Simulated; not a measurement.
Entries from a set of simulations; values are calculated unless marked as measured.

Au(111) / 5.25 Å vacuum / Au(111) under bias. The cell holds 22 atoms: 22 Au. Its edges and angles: a = 2.884 Å, b = 2.884 Å, c = 66.342 Å, α = 90.0°, β = 90.0°, γ = 120.0°. It derives from Au. Regions: left lead, 11 atoms (11 Au); right lead, 11 atoms (11 Au). Vacuum lies along c. The calculation used plane-wave DFT, PBE, PAW files; density and current solved under bias between two reservoirs (Landauer), atoms on ideal sites (and 2 further levels or steps), with cutoff 420 eV, 8×8×1 k-mesh, Fermi-Dirac occupations, smearing width 0.1 eV, left face Au(111), right face Au(111), gap 5.25 A, plane to plane in one of its runs. The conductance at 0 V is 2.0e13 S/m², the current density at 0.3 V is 5.95e12 A/m² and the current density at 0.6 V is 1.09e13 A/m². The current density at 1 V is 1.65e13 A/m² and the current density at 1.5 V is 2.28e13 A/m². The current density at 2 V is 2.79e13 A/m² and the voltage drop at 2 V is 1.96 V. It took 2 runs, 22 min in all on 4 threads of Arm Neoverse V2, shared host (the runs of this entry). The junction passes 2.8e13 A/m² at 2 V and has a conductance of 2.0e13 S/m² at 0 V. With 0.019 G0 per surface cell the junction is in the tunnelling regime. The program's warnings: xc potential rough in thin density. Spin-orbit coupling is left out, which matters for Au.

[Hosts, paths, dates, database ids (printed as entryN), source tags and the programs' standing remarks are cut or masked in the printed files.]
